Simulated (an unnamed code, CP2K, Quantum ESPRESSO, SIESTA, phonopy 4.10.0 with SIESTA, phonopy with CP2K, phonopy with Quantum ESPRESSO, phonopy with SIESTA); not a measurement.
## GeN (F-43m): modes at Γ in several programs: force constants by phonopy, SIESTA LDA SZP (own cell)

phonopy 4.10.0 with SIESTA 5.4.2; DFT LDA, numerical atomic orbitals (SZP), PseudoDojo norm-conserving pseudopotentials converted to PSML.

The structure was built from a prototype and need not be the compound's stable phase.

Symmetry: F-43m, No. 216, cubic system. The conventional cell has a = 4.829 Å, b = 4.829 Å, c = 4.829 Å, α = 90.00°, β = 90.00°, γ = 90.00°. Nearest to Ge lie 4 N at 2.09 Å. N has 4 Ge at 2.09 Å nearest. Farther neighbours and most contacts between anions are not listed.

Numbers from this step:

```yaml
highest_optical_zone_centre_mode_no_lo_to_term: 376.0 cm⁻¹
lowest_optical_zone_centre_mode: 376.0 cm⁻¹
```

No LO-TO term; unit eigenvectors of the mass-weighted matrix. The modes at Γ (shares of kinetic energy by element, %):

```csv
mode,frequency (cm⁻¹),symmetry,Ge %,N %
1,0.0,T2,84,16
2,0.0,T2,84,16
3,0.0,T2,84,16
4,376.0,T2,16,84
5,376.0,T2,16,84
6,376.0,T2,16,84
```

The highest optical mode goes from 366 cm⁻¹ in the first level to 376 cm⁻¹, in a cell 9.3 % larger.

What was run to get this?

The system, level and task follow from the heading and the kind of results. Meshes, cutoffs and thresholds can't be read from the results; these are the ones that the run used.

The input, phonons.py:

```python
import numpy as np
import phonopy

ph = phonopy.load('phonopy_disp.yaml', produce_fc=False, is_nac=False)
f = np.load('forces.npy')
ph.forces = f - f.mean(axis=1, keepdims=True)
ph.produce_force_constants()
ph.symmetrize_force_constants()
ph.run_qpoints([[0, 0, 0]])
print('THz', np.round(ph.qpoints.frequencies[0], 3))
ph.set_irreps([0, 0, 0], degeneracy_tolerance=0.05)
ph.show_irreps()
```

Run with:

```
$ python phonons.py
```

The run (SIESTA, forces on displaced supercells, LDA, GeN, 2 atoms, k-mesh 14×14×14, basis SZP, supercell 1×1×1) took 35 s on 2 threads of Intel Xeon 6975P-C (Granite Rapids), shared host.

[Host names and launcher messages were left out of these logs when they were recorded.]

[Logs are printed without paths, hosts, clocks, repeated set-up lines and the standing remarks that a program may print on its own settings, such as how far it seeks lower states.]

[Hosts, paths, dates, database ids (printed as entryN), source tags and the programs' standing remarks are cut or masked in the printed files.]

[This study's Quantum ESPRESSO runs used version 7.5.]
